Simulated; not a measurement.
# SnO2 (model cell, started as CdI2 type): from the cell to its phonons, part 3 of 3

Aim: the vibrations of SnO2 (model cell, started as CdI2 type), their spectra, and whether the structure is stable.

DFT PBE, scalar-relativistic, plane waves, PAW.

So far. Step 4 (Relaxing to small forces for the phonons): The largest force component left is 0.043 meV/Å and the pressure is 0.002 GPa, within the tolerances set. The cell now holds 16.62 Å³/atom. Step 5 (Zone-centre response): Before it was imposed, the acoustic sum rule was missed by 2.2e-4 eV/Å² and the charge sum rule by 0.0012 e. Small misses are needed for a sound result but don't prove that mesh and cutoff are converged. The relaxed cell has a = 3.228, c = 5.524 Å (conventional setting).

The structure was built from a prototype and need not be the compound's stable phase.

## 6. The dispersion

Stability and thermal properties need the whole zone. Linear response on a 3×3×2 q mesh gives force constants as far as a supercell of that size would, and the tensors from the zone-centre run are typed in so that the long-range dipole term is interpolated apart.

Input file input.yaml:

```yaml
crystal:
  lattice:
    - [3.2279749001, 0.0, 0.0]
    - [-1.6139874501, 2.7955082663, 0.0]
    - [0.0, 0.0, 5.5239656407]
  atoms:
    - { symbol: Sn, position: [0.0, 0.0, 0.0] }
    - { symbol: O, position: [0.3333333333, 0.6666666667, 0.1831356204] }
    - { symbol: O, position: [0.6666666667, 0.3333333333, 0.8168643796] }
kpoints:
  mp_grid: { grid: [9, 9, 6] }
hamiltonian:
  xc: pbe
scf:
  occupations: { method: fixed }
output:
  eigenvalues: true
phonons:
  method: dfpt
  qmesh: [3, 3, 2]
  temperatures: { t_max: 1000, t_step: 50 }
  qpath:
    path:
      - [[0.0, 0.0, 0.0], [0.5, 0.0, 0.0], [0.33333333, 0.33333333, 0.0], [0.0, 0.0, 0.0], [0.0, 0.0, 0.5], [0.5, 0.0, 0.5], [0.33333333, 0.33333333, 0.5], [0.0, 0.0, 0.5]]
      - [[0.5, 0.0, 0.5], [0.5, 0.0, 0.0]]
      - [[0.33333333, 0.33333333, 0.5], [0.33333333, 0.33333333, 0.0]]
    npoints: 10
  non_analytic_term:
    high_frequency_dielectric_tensor: [[4.0315, 0.0, 0.0], [0.0, 4.0315, 0.0], [0.0, 0.0, 2.2128]]
    born_effective_charges:
      - { species: Sn, tensor: [[4.5344, 0.0, 0.0], [0.0, 4.5344, 0.0], [0.0, 0.0, 1.6005]] }
      - { species: O, tensor: [[-2.2672, 0.0, 0.0], [0.0, -2.2672, 0.0], [0.0, 0.0, -0.8002]] }
      - { species: O, tensor: [[-2.2672, 0.0, 0.0], [0.0, -2.2672, 0.0], [0.0, 0.0, -0.8002]] }
    source: "zone-centre run at this cell"
```

Started as:

```bash
> dft run input.yaml --threads 4 --pin off --max-ram 7168MiB --backend cpu --events-out ev --progress --plain --runs-dir out
```

Numbers of over 12 decimals in the logs are rounded to 6 here.

Log:

```text
Warning: phonons: the dynamical matrix that this run interpolates holds no multipole term above the dipole-dipole one, and a site of this crystal is no centre of inversion, so its interpolated transverse optical and acoustic branches and sound speeds can stay off near Gamma, and the density of states and the thermodynamics with them. What a run solves at a wave vector of phonons.qpoints, Gamma apart, where the deck admits one, is free of this, and under fd what a larger phonons.supercell samples
[...]
Crystal: 3 atoms, lattice volume = 49.847 Å³
Basis set: ecut = 420 eV, 991 PW (Γ), exchange–correlation on 48×48×80 points (8 copies of the dense FFT grid, shifted against one another)
Bands: 17, of which v1, the nominal top of the filled ones, is band 13 counted from 1 (12 counted from 0)
Symmetry: 12 space group operations
k-points: 62 of 486
[...]
SCF iter   1: F=—  HF=-7158.527332 eV  |F-HF|=—  |Δ(HF+E_count)|=         —  Δρ=2.33e-3  dr2=1.59e-3  ethr=1.77e-3  ⟨swp⟩=5.0  Hψ=4822  notcnv=0  defer=122
[...]
SCF iter   8: F=-7158.527096 eV  HF=-7158.527096 eV  |F-HF|=9.09e-13  |Δ(HF+E_count)|=  3.64e-12  Δρ=1.25e-7  dr2=4.81e-12  ethr=1.00e-12  ⟨swp⟩=9.1  Hψ=6555  notcnv=0
SCF 1 converged in 8 iterations: F = -7158.527096 eV  dr2 = 4.81e-12
[...]
DFPT response loops at q = (0, 0, 0) (fractional): preconditioner auto → none (the input reference at scf.mixing.eps_inf says where Resta's filter doesn't serve); β = 0.50; Broyden in place of MSR1
[...]
WARN: phonons: 18 modes above zero would be rigid motions if what is in doubt were free, and are counted in the zero-point energy, free energy, entropy and heat capacity. With what each adds to F at 1000 K, by the weight of its row in the mesh: 1.22 cm⁻¹ (-0.000 eV; rigid weight 1.000, of which rotation 0.000), 1.22 cm⁻¹ (-0.000 eV; rigid weight 1.000, of which rotation 0.000), 2.35 cm⁻¹ (-0.000 eV; rigid weight 1.000, of which rotation 0.000), 2.35 cm⁻¹ (-0.000 eV; rigid weight 1.000, of which rotation 0.000), 3.32 cm⁻¹ (-0.000 eV; rigid weight 1.000, of which rotation 0.000), 3.32 cm⁻¹ (-0.000 eV; [rest of the remark cut]
SCF converged after 8 iterations
Free energy (F): -7158.527096 eV
[...]
Internal energy: -7158.527096 eV  (E = F + TS)
E sigma→0 (E₀):  -7158.527096 eV
Fermi energy:    4.149850 eV
[...]
--- Band table (eV; the first three rows and the last of 62) ---
  k-point 0: bands = [... 9 lower, 2.9757, 3.4038, 3.4038, 3.8076, 6.4527, 10.0345, 14.1172, 15.4558]
  k-point 1: bands = [... 9 lower, 2.9740, 3.4057, 3.4057, 3.6813, 6.6152, 9.9819, 14.1420, 15.4523]
  k-point 2: bands = [... 9 lower, 2.9712, 3.4095, 3.4095, 3.4496, 6.9277, 9.8618, 14.2014, 15.4456]
  k-point 61: bands = [... 9 lower, 0.6109, 1.5731, 4.0434, 4.0434, 10.3647, 13.6226, 14.4535, 14.4535]
--- Phonons (Γ-DFPT): 4 representative perturbations + reference (Σ response iterations 13) ---
  ASR residual: 1.124e-4 → 0.000e0 eV/Å²; symmetrization residual: 3.446e-6 eV/Å²
  ASR residual per site (eV/Å²): 1.12e-4 2.76e-5 2.76e-5
  Γ frequencies (cm⁻¹): 0.00 0.00 0.00 379.49 379.49 429.85 429.85 474.55 478.02
--- Phonons (arbitrary-q DFPT): 6 irreducible q on the 3×3×2 mesh ---
  q = [0.0000, 0.0000, 0.0000] (star 1, of the zone-centre solve; hermiticity 3.25e-7, symmetrization 7.25e-11): -0.00 0.00 0.00 379.49 379.49 429.85 429.85 474.55 478.02
  q = [0.0000, 0.0000, -0.5000] (star 1, 4 solved perturbations in 404 linear systems a pass and spin channel, the states on 140 of 486 k-point pairs; hermiticity 2.82e-7, symmetrization 9.08e-10): 4.70 4.70 14.39 380.00 380.00 429.36 429.36 474.06 524.25
  q = [0.0000, 0.3333, 0.0000] (star 6, 6 solved perturbations on 270 of 486 k-point pairs; hermiticity 1.78e-7, symmetrization 5.80e-11): 72.51 135.80 228.55 351.04 390.88 450.71 473.47 505.23 566.18
[...]
sum rule: each row above includes the acoustic sum rule's correction from the zone centre's row sums; it moved no ω² by more than (0.69 cm⁻¹)²
  mesh force constants: q→R imaginary residual 0.00e0; ASR residual 1.124e-4 → 0.000e0 eV/Å²; symmetrization residual 1.421e-14 eV/Å²
  interpolated dispersion: 94 rows × 9 modes
  density of states and harmonic sums: on the 24×24×12 q-mesh, interpolated from the force constants of a 3×3×2 supercell (with the dipole–dipole term of supplied tensors)
  largest difference from the sums on the solved wave vectors: F 1.91e-2 eV, S 3.35e-5 and C_V 1.41e-5 eV/K
  zero-point energy: 0.196089 eV/cell   skipped modes (ω ≤ 0): 4, of them read as no rigid motion or as one in doubt: 1 (8.681e-4 modes/cell left out, lowest -2.03 cm⁻¹)   rigid motions above zero, counted: 18   left out of the sums: 1.45e-4 of the cell's modes: C_V's classical limit lies that fraction below 3 k_B per atom; for a crystal, a wire or a layer, F and S can be off by more, and a phonons.interpolated_qmesh denser along its periods is the remedy for the sampling
```

The job ended after 91 s (4 threads of Arm Neoverse V2, shared host; peak memory 0.85 GiB; 5.9 min of CPU time).

Numbers from this step:

```yaml
sum_rule_residual_before_enforcement: 1.12e-4 eV/Å²
lowest_frequency_on_the_path: -1.999 cm⁻¹
highest_frequency_on_the_path_or_at_a_solved_wavevector: 586.3 cm⁻¹
lowest_mode_on_the_q_mesh_acoustic_modes_at_gamma_apart: 4.7 cm⁻¹
```

Frequencies (cm⁻¹) solved at each irreducible wavevector; negative means imaginary. Frequencies by wavevector, by row:

| q in reciprocal lattice units | star | mode 1 | mode 2 | mode 3 | mode 4 | mode 5 | mode 6 | mode 7 | mode 8 | mode 9 |
| --- | --- | --- | --- | --- | --- | --- | --- | --- | --- | --- |
| 0 0 0 | 1 | 0 | 0 | 0 | 379.5 | 379.5 | 429.9 | 429.9 | 474.6 | 478 |
| 0 0 -0.5 | 1 | 4.7 | 4.7 | 14.4 | 380 | 380 | 429.4 | 429.4 | 474.1 | 524.2 |
| 0 0.3333 0 | 6 | 72.5 | 135.8 | 228.6 | 351 | 390.9 | 450.7 | 473.5 | 505.2 | 566.2 |
| 0 0.3333 -0.5 | 6 | 77.2 | 135.8 | 228.5 | 352.3 | 397 | 438.9 | 472.9 | 508.8 | 559.2 |
| 0.3333 0.3333 0 | 2 | 89.2 | 233.1 | 233.1 | 388.2 | 388.2 | 404.2 | 514 | 514 | 538.5 |
| 0.3333 0.3333 -0.5 | 2 | 96.7 | 233.1 | 233.1 | 381.3 | 381.3 | 406.5 | 515.5 | 515.5 | 537.4 |

Interpolated from a 3×3×2 q mesh, with the LO-TO term (at Γ the limit along the path; where Γ stands inside the path, tables give the limit on arrival). The phonon branches at the labelled points (cm⁻¹):

| point | branch 1 | branch 2 | branch 3 | branch 4 | branch 5 | branch 6 | branch 7 | branch 8 | branch 9 |
| --- | --- | --- | --- | --- | --- | --- | --- | --- | --- |
| Γ | 0 | 0 | 0 | 380 | 430 | 430 | 474 | 478 | 586 |
| halfway | 50 | 108 | 193 | 358 | 401 | 458 | 460 | 497 | 576 |
| M | 92 | 160 | 250 | 345 | 396 | 433 | 490 | 513 | 554 |
| halfway | 90 | 193 | 247 | 374 | 384 | 419 | 505 | 511 | 548 |
| K | 89 | 233 | 233 | 388 | 388 | 404 | 514 | 514 | 538 |
| halfway | 56 | 135 | 207 | 375 | 395 | 427 | 470 | 514 | 568 |
| Γ | 0 | 0 | 0 | 380 | 430 | 430 | 474 | 478 | 586 |
| halfway | 3 | 3 | 10 | 380 | 380 | 430 | 430 | 474 | 524 |
| A | 5 | 5 | 14 | 380 | 380 | 429 | 429 | 474 | 524 |
| halfway | 54 | 107 | 194 | 359 | 406 | 447 | 458 | 509 | 554 |
| L | 101 | 162 | 249 | 348 | 400 | 421 | 490 | 512 | 555 |
| halfway | 98 | 193 | 246 | 375 | 384 | 410 | 505 | 510 | 548 |
| H | 97 | 233 | 233 | 381 | 381 | 406 | 516 | 516 | 537 |
| halfway | 61 | 135 | 208 | 376 | 402 | 415 | 467 | 524 | 551 |
| A | 5 | 5 | 14 | 380 | 380 | 429 | 429 | 474 | 524 |
| jump to L | 101 | 162 | 249 | 348 | 400 | 421 | 490 | 512 | 555 |
| halfway | 97 | 161 | 250 | 346 | 398 | 427 | 490 | 512 | 554 |
| M | 92 | 160 | 250 | 345 | 396 | 433 | 490 | 513 | 554 |
| jump to H | 97 | 233 | 233 | 381 | 381 | 406 | 516 | 516 | 537 |
| halfway | 93 | 233 | 233 | 385 | 385 | 405 | 515 | 515 | 538 |
| K | 89 | 233 | 233 | 388 | 388 | 404 | 514 | 514 | 538 |

The phonon branches as a text plot (rows in cm⁻¹):

```
    574 |******           *****
    550 |      ***********            ****************   ********
    525 |        *  *******    *******        ***********   *****
    501 |   ********* **   **        ********** **       ****
    476 |*******        *************  ****       ***  **
    451 |  *****                     ***             **
    427 |***    ****    **************  *****       *********
    402 |   ** ***  ****  **       *  **************** * ********
    378 |***  *   ********************       ************    ****
    353 |   *******                   *******            ****
    329 |
    304 |
    280 |
    255 |      *****                      ****           ****
    231 |     *     ******              **    ******         ****
    206 |    *         *  *            *         *  *
    182 |         **    *  *                **    *  *
    157 |   *  ***       *            *  ***       *     ****
    133 |  * **           * *        * **           * *
    108 |                  * *            *******    *   **  *
     84 | * * ***********   *       * * **       ***  *    ** ***
     59 |  * *           **  *       * *            *  *
     35 |** *              **      ****              ***
     10 |***                 ********                  **
         Γ       M   K        Γ   A       L    H       A|L M|H  K
```

Tetrahedra on a 24×24×12 mesh, mean over bins of 5 cm-1. Interpolated from a 3×3×2 q mesh. Table of phonon density of states by wavenumber; read off at these points:

wavenumber (cm⁻¹), phonon density of states (1/cm⁻¹/cell) and a bar:
```
       -2     0.0001 
       12     0.0046 ##
       28     0.0062 ##
       48     0.0083 ###
       62     0.0109 ####
       78     0.0161 ######
       92     0.0410 ################
      108     0.0053 ##
      128     0.0068 ###
      142     0.0086 ###
      158     0.0139 #####
      172     0.0111 ####
      188     0.0098 ####
      202     0.0095 ####
      222     0.0105 ####
      238     0.0224 #########
      242     0.0428 #################
      252     0.0008 
      268     0.0000 
      282     0.0000 
      302     0.0000 
      318     0.0000 
      332     0.0000 
      348     0.0124 #####
      362     0.0224 #########
      378     0.0517 ####################
      382     0.0272 ###########
      392     0.0505 ####################
      398     0.0253 ##########
      412     0.0244 ##########
      428     0.0344 #############
      442     0.0164 ######
      458     0.0111 ####
      478     0.0187 #######
      492     0.0265 ##########
      508     0.0321 #############
      512     0.0769 ##############################
      522     0.0286 ###########
      538     0.0067 ###
      552     0.0506 ####################
      558     0.0399 ################
      572     0.0083 ###
      588     0.0001
```

The partial phonon density of states has structure finer than the step of the table below, so its rows give means over 20 cm⁻¹, whole bins alone (the curve runs from -12 to 614 cm⁻¹). Peaks (cm⁻¹: height): O 243.8: 0.00748, 389.4: 0.0399, 428.8: 0.0304, 511.4: 0.0523, 554.7: 0.0389; Sn 90.3: 0.0302, 165.1: 0.0128, 243.8: 0.0256, 420.9: 0.00487.

Phonopy on the run's constants, 21x21x11 mesh, Gaussian sigma 4.5 cm-1. Interpolated from a 3×3×2 q mesh. Table of partial phonon density of states by wavenumber; means over each step; values in 1/cm⁻¹/cell:

| wavenumber (cm⁻¹) | O | Sn |
| --- | --- | --- |
| 0 | 2.8e-4 | 0.00101 |
| 20 | 0.00114 | 0.00420 |
| 40 | 0.00155 | 0.00615 |
| 60 | 0.00175 | 0.00842 |
| 80 | 0.00241 | 0.0188 |
| 100 | 0.00163 | 0.0163 |
| 120 | 9.6e-4 | 0.00511 |
| 140 | 0.00121 | 0.00776 |
| 160 | 0.00130 | 0.0117 |
| 180 | 0.00109 | 0.00938 |
| 200 | 0.00118 | 0.00834 |
| 220 | 0.00176 | 0.00883 |
| 240 | 0.00527 | 0.0188 |
| 260 | 9.1e-4 | 0.00273 |
| 280 | 0 | 0 |
| 300 | 0 | 0 |
| 320 | 0 | 0 |
| 340 | 0.00403 | 9.3e-5 |
| 360 | 0.0210 | 0.00161 |
| 380 | 0.0373 | 0.00340 |
| 400 | 0.0273 | 0.00365 |
| 420 | 0.0264 | 0.00452 |
| 440 | 0.0190 | 0.00220 |
| 460 | 0.0150 | 8.2e-4 |
| 480 | 0.0202 | 0.00103 |
| 500 | 0.0286 | 9.5e-4 |
| 520 | 0.0331 | 9.8e-4 |
| 540 | 0.0156 | 6.6e-4 |
| 560 | 0.0258 | 0.00181 |
| 580 | 0.00409 | 7.3e-4 |
| 600 | 6.7e-5 | 1.5e-5 |

Symmetry leaves 6 wavevectors to solve. The lowest mode among them, the acoustic zeros apart, lies at q = (0, 0, -0.5) and is real, 4.7 cm⁻¹.

## 7. Isotope substitution, element O, natural mass 15.999 amu

An isotope changes the mass and not the force constants, so no new electronic calculation is needed; the shifts show which modes move this element.

The same force constants with the mass of O changed from 15.999 to 17.999 u (phonopy, no LO-TO term). Both lists are sorted by frequency; levels can cross, so a row need not hold one and the same mode. Modes under 3 cm⁻¹ are left out. Isotope shifts, by row:

| q | rank | natural mass (cm⁻¹) | changed mass (cm⁻¹) |
| --- | --- | --- | --- |
| 0 0 0 | 4 | 379.5 | 362.5 |
| 0 0 0 | 5 | 379.5 | 362.5 |
| 0 0 0 | 6 | 429.9 | 405.3 |
| 0 0 0 | 7 | 429.9 | 405.3 |
| 0 0 0 | 8 | 474.6 | 447.4 |
| 0 0 0 | 9 | 478 | 456.6 |
| 0 0 -0.5 | 1 | 4.7 | 4.64 |
| 0 0 -0.5 | 2 | 4.7 | 4.64 |
| 0 0 -0.5 | 3 | 14.39 | 14.21 |
| 0 0 -0.5 | 4 | 380 | 363 |
| 0 0 -0.5 | 5 | 380 | 363 |
| 0 0 -0.5 | 6 | 429.4 | 404.8 |
| 0 0 -0.5 | 7 | 429.4 | 404.8 |
| 0 0 -0.5 | 8 | 474.1 | 446.9 |
| 0 0 -0.5 | 9 | 524.2 | 500.8 |
| 0 0.3333 0 | 1 | 72.51 | 71.91 |
| 0 0.3333 0 | 2 | 135.8 | 134.8 |
| 0 0.3333 0 | 3 | 228.6 | 225.4 |
| 0 0.3333 0 | 4 | 351 | 332.1 |
| 0 0.3333 0 | 5 | 390.9 | 371.8 |
| 0 0.3333 0 | 6 | 450.7 | 428 |
| 0 0.3333 0 | 7 | 473.5 | 448 |
| 0 0.3333 0 | 8 | 505.2 | 476.4 |
| 0 0.3333 0 | 9 | 566.2 | 536.9 |
| 0 0.3333 -0.5 | 1 | 77.19 | 76.51 |
| 0 0.3333 -0.5 | 2 | 135.8 | 134.8 |
| 0 0.3333 -0.5 | 3 | 228.5 | 225.3 |
| 0 0.3333 -0.5 | 4 | 352.3 | 333.3 |
| 0 0.3333 -0.5 | 5 | 397 | 378.1 |
| 0 0.3333 -0.5 | 6 | 438.9 | 417 |
| 0 0.3333 -0.5 | 7 | 472.9 | 447.5 |
| 0 0.3333 -0.5 | 8 | 508.8 | 479.7 |
| 0 0.3333 -0.5 | 9 | 559.2 | 529.7 |

A mode of this element alone would shift by -5.72 %. The highest zone-centre frequency without the field goes from 478.0 to 456.6 cm⁻¹ (-4.5 %). The product of the frequency ratios over all optical modes at Γ is 0.730; the product rule, (m/m′)^(3k/2) (M′/M)^(3/2) with k = 2 such atoms and M the mass of the cell, gives 0.730.

## 8. Isotope substitution, element Sn, natural mass 118.71 amu

The same for Sn, from 118.71 to 123.91 u.

The same force constants with the mass of Sn changed from 118.710 to 123.905 u (phonopy, no LO-TO term). Both lists are sorted by frequency; levels can cross, so a row need not hold one and the same mode. Modes under 3 cm⁻¹ are left out. Isotope shifts, by row:

| q | rank | natural mass (cm⁻¹) | changed mass (cm⁻¹) |
| --- | --- | --- | --- |
| 0 0 0 | 4 | 379.5 | 377.8 |
| 0 0 0 | 5 | 379.5 | 377.8 |
| 0 0 0 | 6 | 429.9 | 429.9 |
| 0 0 0 | 7 | 429.9 | 429.9 |
| 0 0 0 | 8 | 474.6 | 474.6 |
| 0 0 0 | 9 | 478 | 475.9 |
| 0 0 -0.5 | 1 | 4.7 | 4.62 |
| 0 0 -0.5 | 2 | 4.7 | 4.62 |
| 0 0 -0.5 | 3 | 14.39 | 14.15 |
| 0 0 -0.5 | 4 | 380 | 378.3 |
| 0 0 -0.5 | 5 | 380 | 378.3 |
| 0 0 -0.5 | 6 | 429.4 | 429.4 |
| 0 0 -0.5 | 7 | 429.4 | 429.4 |
| 0 0 -0.5 | 8 | 474.1 | 474.1 |
| 0 0 -0.5 | 9 | 524.2 | 521.9 |
| 0 0.3333 0 | 1 | 72.51 | 71.18 |
| 0 0.3333 0 | 2 | 135.8 | 133.2 |
| 0 0.3333 0 | 3 | 228.6 | 224.7 |
| 0 0.3333 0 | 4 | 351 | 350.6 |
| 0 0.3333 0 | 5 | 390.9 | 389.7 |
| 0 0.3333 0 | 6 | 450.7 | 449.6 |
| 0 0.3333 0 | 7 | 473.5 | 472.9 |
| 0 0.3333 0 | 8 | 505.2 | 505.2 |
| 0 0.3333 0 | 9 | 566.2 | 565.2 |
| 0 0.3333 -0.5 | 1 | 77.19 | 75.78 |
| 0 0.3333 -0.5 | 2 | 135.8 | 133.2 |
| 0 0.3333 -0.5 | 3 | 228.5 | 224.7 |
| 0 0.3333 -0.5 | 4 | 352.3 | 351.9 |
| 0 0.3333 -0.5 | 5 | 397 | 395.6 |
| 0 0.3333 -0.5 | 6 | 438.9 | 437.7 |
| 0 0.3333 -0.5 | 7 | 472.9 | 472.4 |
| 0 0.3333 -0.5 | 8 | 508.8 | 508.8 |
| 0 0.3333 -0.5 | 9 | 559.2 | 558.3 |

A mode of this element alone would shift by -2.12 %. The highest zone-centre frequency without the field goes from 478.0 to 475.9 cm⁻¹ (-0.4 %). The product of the frequency ratios over all optical modes at Γ is 0.987; the product rule, (m/m′)^(3k/2) (M′/M)^(3/2) with k = 1 such atoms and M the mass of the cell, gives 0.987.

## 9. Results

```json
{
 "space group after relaxation (within 0.01 Å)": "P-3m1",
 "volume per atom": "16.6 Å³",
 "gap on the k-mesh": "2.30 eV",
 "highest optical mode at the zone centre (no LO-TO term)": "478 cm⁻¹",
 "top of the zone-centre spectrum with the field": "586 cm⁻¹",
 "lowest optical zone-centre mode": "379 cm⁻¹",
 "mean high-frequency dielectric constant": "3.43",
 "mean static dielectric constant": "7.30",
 "largest Born charge (third of the trace)": "3.56 e",
 "lowest mode on the q mesh (acoustic modes at Γ apart)": "4.7 cm⁻¹",
 "highest frequency on the path or at a solved wavevector": "586 cm⁻¹",
 "imaginary modes on the 3×3×2 q mesh": "none"
}
```

**Reading.** The structure is a minimum as far as tested: no mode is imaginary at the 6 irreducible wavevectors of the 3×3×2 mesh, and the softest away from the acoustic zeros lies at 5 cm⁻¹. Without the field, the optical modes at Γ span 379 to 478 cm⁻¹. The highest mode in this list at Γ, 478.0 cm⁻¹, is mostly motion of O (79 % of the kinetic energy). With the macroscopic field of the longitudinal modes the top of the zone-centre spectrum lies at 586 cm⁻¹, against 478 cm⁻¹ without it. Lattice motion raises the mean dielectric constant from 3.425 to 7.299. The strongest infrared line is at 380 cm⁻¹. Averaged over orientations, the strongest Raman line at 532 nm and 300 K is at 474 cm⁻¹. The tensors are the static, non-resonant ones, while 532 nm light (2.33 eV) lies above the computed gap. The program warns that the interpolation holds no quadrupole term, so branches close to Γ can be off in this crystal. Spin-orbit coupling is left out, which can matter for the heavy elements here. The starting cell was built on a prototype and not taken from a measurement, so the phase need not exist. These are harmonic frequencies at zero temperature: anharmonic shifts, linewidths and thermal expansion are left out.

[Logs are printed without paths, hosts, clocks, repeated set-up lines and the standing remarks that a program may print on its own settings, such as how far it seeks lower states.]

[Hosts, paths, dates, database ids (printed as entryN), source tags and the programs' standing remarks are cut or masked in the printed files.]
